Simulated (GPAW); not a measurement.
## 1T-PdSTe monolayer in an electric field

How does 1T-PdSTe monolayer screen a perpendicular field?

Method: GPAW, PAW setups; layer in a repeated cell with vacuum, relaxation of atoms and in-plane cell, in the first sound run; inputs show where later runs differ, in GPAW 26.7.0.

Report form: the programs' logs are mostly left out.

## 1. Set-up

The cell holds 3 atoms: 1 Te, 1 Pd and 1 S. Its edges and angles: a = 3.790 Å, b = 3.790 Å, c = 20.391 Å, α = 90.0°, β = 90.0°, γ = 120.0°. Vacuum lies along c.

## 2. Relaxation

Forces are removed first; all later runs use this geometry.

File run.py:

```python
import json
import numpy as np
from ase import Atoms
from ase.filters import FrechetCellFilter
from ase.optimize import BFGS
from gpaw import GPAW, PW

slab = Atoms(
    ['Te', 'Pd', 'S'],
    positions=[
        [1.89500, 1.09408, 9.00000],
        [0.00000, 0.00000, 10.49659],
        [-0.00000, 2.18816, 11.39101]],
    cell=[[3.79, 0.0, 0.0], [-1.895, 3.28224, 0.0], [0.0, 0.0, 20.391]],
    pbc=[True, True, True])

slab.calc = GPAW(mode=PW(600), xc='PBE', kpts={'size': (9, 9, 1), 'gamma': True},
                 occupations={'name': 'fermi-dirac', 'width': 0.05}, nbands='160%',
                 convergence={'density': 1e-05}, maxiter=200,
                 symmetry={'tolerance': 1e-3}, txt='slab.txt')
result = {}
# The in-plane cell is free; stress needs a cell that repeats along all three vectors
path = []
opt = BFGS(FrechetCellFilter(slab, mask=[1, 1, 0, 0, 0, 1]), maxstep=0.2)
opt.attach(lambda: path.append((slab.get_potential_energy(), slab.positions.tolist(), slab.get_forces().tolist())))
result['relaxed'] = bool(opt.run(fmax=0.02, steps=45))
result['path'] = path
result['cell'] = slab.cell.tolist()
print('in-plane lattice', slab.cell.cellpar().round(4)[[0, 1, 5]])
energy = slab.get_potential_energy()
fermi = slab.calc.get_fermi_level()
v = slab.calc.get_electrostatic_potential().mean((0, 1)) - fermi
n = slab.calc.get_pseudo_density().mean((0, 1))
L = slab.cell[2, 2]
z = np.arange(len(v)) * L / len(v)
low, high = slab.positions[:, 2].min(), slab.positions[:, 2].max()
below, above = np.interp([low - 6.8, high + 6.8], z, v)
slopes = [np.interp(x, z, np.gradient(v, z)) for x in (low - 6.8, high + 6.8)]
eps = np.array([[slab.calc.get_eigenvalues(k, s) for k in range(len(slab.calc.get_ibz_k_points()))]
                for s in range(slab.calc.get_number_of_spins())]) - fermi
top, bottom = eps[eps < 0].max(), eps[eps > 0].min()
dipole = slab.get_dipole_moment()[2]
print(f'energy {energy:.4f} eV, Fermi level {fermi:.4f} eV, dipole {dipole:.5f} e A')
print(f'potential 6.8 A off the faces, from the Fermi level: lower {below:.4f} eV, upper {above:.4f} eV')
print(f'slope of the potential there: lower {slopes[0]:.5f}, upper {slopes[1]:.5f} eV/A')
print(f'nearest levels on the mesh: {top:.4f} and {bottom:.4f} eV')
print('magnetic moment', round(slab.get_magnetic_moment(), 3))
result.update(energy=energy, fermi=fermi, dipole=dipole, below=below, above=above, slopes=slopes, edges=[top, bottom],
              z=z.tolist(), v=v.tolist(), n=n.tolist(), positions=slab.positions.tolist(),
              forces=slab.get_forces(apply_constraint=False).tolist(), moments=slab.get_magnetic_moments().tolist())
json.dump(result, open('result.json', 'w'))
```

Run with:

```console
> OMP_NUM_THREADS=1 OPENBLAS_NUM_THREADS=1 python run.py
```

The job ended after 5.7 min (1 thread of AMD EPYC 9R14 (Zen 4), shared host; peak memory 0.52 GiB).

This step gave:

- dipole along the normal: -0.1347 e·Å
- levels nearest the Fermi level on the mesh: -0.2409, 0.2159 eV from the Fermi level

The electrostatic potential energy of an electron (without an applied field's), less the Fermi level, planar mean by z:

```tsv
z (Å)	electrostatic potential energy of an electron (without an applied field's), less the Fermi level, planar mean (eV)
0.0	5.19
0.5	5.14
1.0	5.09
1.5	5.04
2.0	5.00
2.5	4.95
3.0	4.90
3.5	4.85
4.0	4.81
4.5	4.76
5.0	4.71
5.5	4.66
6.0	4.60
6.5	4.50
7.0	4.24
7.5	3.39
8.0	0.295
8.5	-9.28
9.0	-17.9
9.5	-8.65
10.0	-8.51
10.5	-11.4
11.0	-6.60
11.5	-12.1
12.0	-2.66
12.5	3.92
13.0	5.46
13.5	5.75
14.0	5.77
14.5	5.74
15.0	5.70
15.5	5.65
16.0	5.61
16.5	5.56
17.0	5.51
17.5	5.46
18.0	5.42
18.5	5.37
19.0	5.32
19.5	5.27
20.0	5.23
```

Pseudo valence density, planar mean against z:

```tsv
z (Å)	pseudo valence density, planar mean (e/Å³)
5	5.4e-5
6	7.7e-4
7	0.0115
8	0.148
9	0.118
10	0.802
11	0.540
12	0.277
13	0.0233
14	0.00109
15	6.1e-5
```

The relaxation lowered the energy of the cell by 0.299 eV (energies extrapolated to zero smearing; the optimiser's log prints free energies). The largest force left on a free atom is 0.016 eV/Å.

## 3. The slab's potential

The work function is the vacuum plateau of the electrostatic potential less the Fermi level; a dipole layer lets the two faces have plateaus of their own.

This step: GPAW, PAW setups; slab in vacuum (GPAW 26.7.0).

The cell differs from the one that the last finished run ended in (c 20.391 → 20.617 Å).

run.py: that of step 2 with these lines changed.

```diff
@@ -3,4 +3,2 @@
 from ase import Atoms
-from ase.filters import FrechetCellFilter
-from ase.optimize import BFGS
 from gpaw import GPAW, PW
@@ -10,21 +8,14 @@
     positions=[
-        [1.89500, 1.09408, 9.00000],
-        [0.00000, 0.00000, 10.49659],
-        [-0.00000, 2.18816, 11.39101]],
-    cell=[[3.79, 0.0, 0.0], [-1.895, 3.28224, 0.0], [0.0, 0.0, 20.391]],
-    pbc=[True, True, True])
+        [1.90011, 1.09703, 9.00000],
+        [-0.00000, 0.00000, 10.44199],
+        [0.00000, 2.19406, 11.61726]],
+    cell=[[3.80021, 0.0, 0.0], [-1.90011, 3.29109, 0.0], [0.0, 0.0, 20.6173]],
+    pbc=[True, True, False])
 
-slab.calc = GPAW(mode=PW(600), xc='PBE', kpts={'size': (9, 9, 1), 'gamma': True},
+slab.calc = GPAW(mode=PW(400), xc='PBE', kpts={'size': (9, 9, 1), 'gamma': True},
                  occupations={'name': 'fermi-dirac', 'width': 0.05}, nbands='160%',
                  convergence={'density': 1e-05}, maxiter=200,
+                 poissonsolver={'dipolelayer': 'xy'},
                  symmetry={'tolerance': 1e-3}, txt='slab.txt')
 result = {}
-# The in-plane cell is free; stress needs a cell that repeats along all three vectors
-path = []
-opt = BFGS(FrechetCellFilter(slab, mask=[1, 1, 0, 0, 0, 1]), maxstep=0.2)
-opt.attach(lambda: path.append((slab.get_potential_energy(), slab.positions.tolist(), slab.get_forces().tolist())))
-result['relaxed'] = bool(opt.run(fmax=0.02, steps=45))
-result['path'] = path
-result['cell'] = slab.cell.tolist()
-print('in-plane lattice', slab.cell.cellpar().round(4)[[0, 1, 5]])
 energy = slab.get_potential_energy()
```

Wall time 28 s (1 thread); peak memory 0.21 GiB.

Numbers from this step:

```
dipole along the normal                    : -0.1019 e·Å
levels nearest the Fermi level on the mesh : -0.2405, 0.2142 eV from the Fermi level
upper work function                        : 5.936 eV
lower work function                        : 4.468 eV
upper ionisation energy                    : 6.177 eV
```

Table of electrostatic potential energy of an electron (without an applied field's), less the Fermi level, planar mean by z:

```tsv
z (Å)	electrostatic potential energy of an electron (without an applied field's), less the Fermi level, planar mean (eV)
0.0	5.20
0.5	4.47
1.0	4.47
1.5	4.47
2.0	4.47
2.5	4.47
3.0	4.47
3.5	4.47
4.0	4.47
4.5	4.47
5.0	4.47
5.5	4.46
6.0	4.45
6.5	4.40
7.0	4.22
7.5	3.52
8.0	0.839
8.5	-7.78
9.0	-17.9
9.5	-9.69
10.0	-7.85
10.5	-11.8
11.0	-6.77
11.5	-11.7
12.0	-4.03
12.5	3.55
13.0	5.43
13.5	5.82
14.0	5.91
14.5	5.93
15.0	5.94
15.5	5.94
16.0	5.94
16.5	5.94
17.0	5.94
17.5	5.94
18.0	5.94
18.5	5.94
19.0	5.94
19.5	5.94
20.0	5.94
20.5	5.45
```

Table of pseudo valence density, planar mean by z:

```tsv
z (Å)	pseudo valence density, planar mean (e/Å³)
5	5.3e-5
6	6.8e-4
7	0.0102
8	0.132
9	0.111
10	0.720
11	0.586
12	0.292
13	0.0282
14	0.00125
15	6.6e-5
```

The layer is gapped, so the Fermi level lies somewhere inside the gap, set by smearing and numerics, and these work functions are no property of the material; the band edges below the vacuum level are. The potential is flat to 7.5e-5 eV/Å where it is read, so the vacuum is wide enough.

## 4. In a field

A uniform field along the normal polarises the slab; the atoms stay fixed, so this is the electronic response alone.

run.py: that of step 3 with these lines changed.

```diff
@@ -4,2 +4,3 @@
 from gpaw import GPAW, PW
+from gpaw.external import ConstantElectricField
 
@@ -18,2 +19,3 @@
                  poissonsolver={'dipolelayer': 'xy'},
+                 external=ConstantElectricField(-0.2, [0, 0, 1]),
                  symmetry={'tolerance': 1e-3}, txt='slab.txt')
```

Elapsed: 88 s, on 1 thread; peak memory 0.31 GiB.

Numbers from this step:

| Item | Value |
| --- | --- |
| dipole along the normal | -0.1706 e·Å |
| levels nearest the Fermi level on the mesh | -0.2421, 0.2181 eV from the Fermi level |
| potential below the slab, the applied field's own ramp left out | 3.929 eV from the Fermi level |
| potential above the slab, the applied field's own ramp left out | 6.398 eV from the Fermi level |

Table of electrostatic potential energy of an electron (without an applied field's), less the Fermi level, planar mean by z:

```tsv
z (Å)	electrostatic potential energy of an electron (without an applied field's), less the Fermi level, planar mean (eV)
0.0	5.16
0.5	3.93
1.0	3.93
1.5	3.93
2.0	3.93
2.5	3.93
3.0	3.93
3.5	3.93
4.0	3.93
4.5	3.93
5.0	3.93
5.5	3.93
6.0	3.91
6.5	3.87
7.0	3.70
7.5	3.03
8.0	0.407
8.5	-8.13
9.0	-18.2
9.5	-9.86
10.0	-7.92
10.5	-11.7
11.0	-6.63
11.5	-11.4
12.0	-3.71
12.5	3.94
13.0	5.86
13.5	6.28
14.0	6.37
14.5	6.39
15.0	6.40
15.5	6.40
16.0	6.40
16.5	6.40
17.0	6.40
17.5	6.40
18.0	6.40
18.5	6.40
19.0	6.40
19.5	6.40
20.0	6.40
20.5	5.59
```

The dipole is now -0.171 e Å, against -0.10 in the run without a field.

## 5. In a field

run.py: that of step 4 with these lines changed.

```diff
@@ -19,3 +19,3 @@
                  poissonsolver={'dipolelayer': 'xy'},
-                 external=ConstantElectricField(-0.2, [0, 0, 1]),
+                 external=ConstantElectricField(-0.1, [0, 0, 1]),
                  symmetry={'tolerance': 1e-3}, txt='slab.txt')
```

Run time: 89 s. Hardware: 1 thread; peak memory 0.31 GiB.

This step gave:

- dipole along the normal: -0.1361 e·Å
- levels nearest the Fermi level on the mesh: -0.2413, 0.2161 eV from the Fermi level
- potential below the slab, the applied field's own ramp left out: 4.198 eV from the Fermi level
- potential above the slab, the applied field's own ramp left out: 6.167 eV from the Fermi level

Table of electrostatic potential energy of an electron (without an applied field's), less the Fermi level, planar mean by z:

```tsv
z (Å)	electrostatic potential energy of an electron (without an applied field's), less the Fermi level, planar mean (eV)
0.0	5.18
0.5	4.20
1.0	4.20
1.5	4.20
2.0	4.20
2.5	4.20
3.0	4.20
3.5	4.20
4.0	4.20
4.5	4.20
5.0	4.20
5.5	4.19
6.0	4.18
6.5	4.14
7.0	3.96
7.5	3.27
8.0	0.623
8.5	-7.96
9.0	-18.0
9.5	-9.77
10.0	-7.89
10.5	-11.7
11.0	-6.70
11.5	-11.6
12.0	-3.87
12.5	3.75
13.0	5.65
13.5	6.05
14.0	6.14
14.5	6.16
15.0	6.17
15.5	6.17
16.0	6.17
16.5	6.17
17.0	6.17
17.5	6.17
18.0	6.17
18.5	6.17
19.0	6.17
19.5	6.17
20.0	6.17
20.5	5.52
```

The dipole is now -0.136 e Å, against -0.10 in the run without a field.

## 6. Field on

run.py: that of step 5 with these lines changed.

```diff
@@ -19,3 +19,3 @@
                  poissonsolver={'dipolelayer': 'xy'},
-                 external=ConstantElectricField(-0.1, [0, 0, 1]),
+                 external=ConstantElectricField(-0.05, [0, 0, 1]),
                  symmetry={'tolerance': 1e-3}, txt='slab.txt')
```

Run time: 87 s. Hardware: 1 thread; peak memory 0.31 GiB.

The electrostatic potential energy of an electron (without an applied field's), less the Fermi level, planar mean by z:

z (Å), electrostatic potential energy of an electron (without an applied field's), less the Fermi level, planar mean (eV) and a bar from the least value:
```
        0        5.2 #############################
        1        4.3 ############################
        2        4.3 ############################
        3        4.3 ############################
        4        4.3 ############################
        5        4.3 ############################
        6        4.3 ############################
        7        4.1 ############################
        8        0.7 #######################
        9      -18.0 
       10       -7.9 #############
       11       -6.7 ##############
       12       -3.9 ##################
       13        5.5 #############################
       14        6.0 ##############################
       15        6.1 ##############################
       16        6.1 ##############################
       17        6.1 ##############################
       18        6.1 ##############################
       19        6.1 ##############################
       20        6.1 ##############################
```

## 7. In a field

run.py: that of step 6 with these lines changed.

```diff
@@ -19,3 +19,3 @@
                  poissonsolver={'dipolelayer': 'xy'},
-                 external=ConstantElectricField(-0.05, [0, 0, 1]),
+                 external=ConstantElectricField(0.05, [0, 0, 1]),
                  symmetry={'tolerance': 1e-3}, txt='slab.txt')
```

The job ended after 90 s (1 thread; peak memory 0.31 GiB).

Electrostatic potential energy of an electron (without an applied field's), less the Fermi level, planar mean against z:

```tsv
z (Å)	electrostatic potential energy of an electron (without an applied field's), less the Fermi level, planar mean (eV)
0	5.21
1	4.60
2	4.60
3	4.60
4	4.60
5	4.60
6	4.59
7	4.35
8	0.948
9	-17.8
10	-7.84
11	-6.80
12	-4.11
13	5.32
14	5.80
15	5.82
16	5.82
17	5.82
18	5.82
19	5.82
20	5.82
```

## 8. Field on

run.py: that of step 7 with these lines changed.

```diff
@@ -19,3 +19,3 @@
                  poissonsolver={'dipolelayer': 'xy'},
-                 external=ConstantElectricField(0.05, [0, 0, 1]),
+                 external=ConstantElectricField(0.1, [0, 0, 1]),
                  symmetry={'tolerance': 1e-3}, txt='slab.txt')
```

Wall time 92 s (1 thread); peak memory 0.31 GiB.

The dipole is now -0.0668 e Å, against -0.10 in the run without a field.

## 9. Field on

run.py: that of step 8 with these lines changed.

```diff
@@ -19,3 +19,3 @@
                  poissonsolver={'dipolelayer': 'xy'},
-                 external=ConstantElectricField(0.1, [0, 0, 1]),
+                 external=ConstantElectricField(0.2, [0, 0, 1]),
                  symmetry={'tolerance': 1e-3}, txt='slab.txt')
```

Elapsed: 99 s, on 1 thread; peak memory 0.31 GiB.

The dipole is now -0.0320 e Å, against -0.10 in the run without a field.

## 10. Field on

run.py: that of step 9 with these lines changed.

```diff
@@ -19,3 +19,3 @@
                  poissonsolver={'dipolelayer': 'xy'},
-                 external=ConstantElectricField(0.2, [0, 0, 1]),
+                 external=ConstantElectricField(0.3, [0, 0, 1]),
                  symmetry={'tolerance': 1e-3}, txt='slab.txt')
```

Run time: 96 s. Hardware: 1 thread; peak memory 0.31 GiB.

The dipole is now 0.00286 e Å, against -0.10 in the run without a field.

## 11. The series

The members are put on one axis.

This step: induced dipole against applied field (GPAW 26.7.0).

The dipole along the normal by field:

```tsv
field (V/Å)	dipole along the normal (e·Å)
-0.200	-0.171
-0.100	-0.136
-0.050	-0.119
0.000	-0.102
0.050	-0.0841
0.100	-0.0668
0.200	-0.0320
0.300	0.00286
```

## 12. A changed run

One more run, with changed settings.

This step: GPAW, PAW setups; slab in vacuum (GPAW 26.7.0).

run.py: that of step 10 with these lines changed.

```diff
@@ -17,5 +17,5 @@
                  occupations={'name': 'fermi-dirac', 'width': 0.05}, nbands='160%',
-                 convergence={'density': 1e-05}, maxiter=200,
+                 convergence={'density': 1e-05}, maxiter=50,
                  poissonsolver={'dipolelayer': 'xy'},
-                 external=ConstantElectricField(0.3, [0, 0, 1]),
+                 external=ConstantElectricField(3.0, [0, 0, 1]),
                  symmetry={'tolerance': 1e-3}, txt='slab.txt')
```

Elapsed: 2 min, on 1 thread; peak memory 0.31 GiB.

The run finished. A setting was moved off its sound value on purpose, so it serves as a test and not as the result.

The fault put into the input: a field far too strong (field = 3.0).

The two runs compared:

```tsv
quantity	this run	sound run	difference
dipole along the normal (e·Å)	1.9812	-0.10188	2.08
```

The dipole along the normal changes sign: 1.98 e·Å against -0.102 e·Å.

## 13. Summary of results

```json
{"work function, upper and lower face (Fermi level placed in the gap by the smearing)": "5.936 and 4.468 eV", "ionisation energy from the upper face (highest filled level on the mesh)": "6.18 eV", "electron affinity from the upper face (lowest empty Kohn-Sham level on the mesh)": "5.72 eV", "dipole along the normal": "-0.102 e Å", "induced dipole per field": "0.347 e Å per V/Å", "out-of-plane polarisability per area, α/(ε0 A)": "5.02 Å"}
```

In words: The field induces 0.347 e Å per V/Å, a polarisable thickness α/(ε0 A) of 5.02 Å beside 2.62 Å between the outermost nuclei. A perfect conductor would give the distance between its two image planes; a dielectric of thickness t gives t(1 - 1/ε). The two faces differ by 1.5 eV, the step that the slab's dipole makes (e p/(ε0 A) gives 1.5 eV), so the dipole layer is needed. The levels nearest the Fermi level on the mesh lie 0.455 eV apart, so the slab is gapped there: the smearing puts the Fermi level inside the gap, and from either face the ionisation energy is the work function plus 0.24 eV. Both are Kohn-Sham levels on the mesh, and semilocal gaps are too small, so the affinity tends to come out too large and the ionisation energy too small. The induced dipole is linear in the field over this range. With elements this heavy, spin-orbit coupling can move band edges by tenths of an eV. The relaxation of atoms and cell ran in a fully periodic cell without the dipole layer, so the atoms of this polar layer felt a small spurious field. The layer's cell and atoms come from the relaxation; spin-orbit coupling and temperature are left out.

[Logs are printed without paths, hosts, clocks, repeated set-up lines and the standing remarks that a program may print on its own settings, such as how far it seeks lower states.]

[Hosts, paths, dates, database ids (printed as entryN), source tags and the programs' standing remarks are cut or masked in the printed files.]
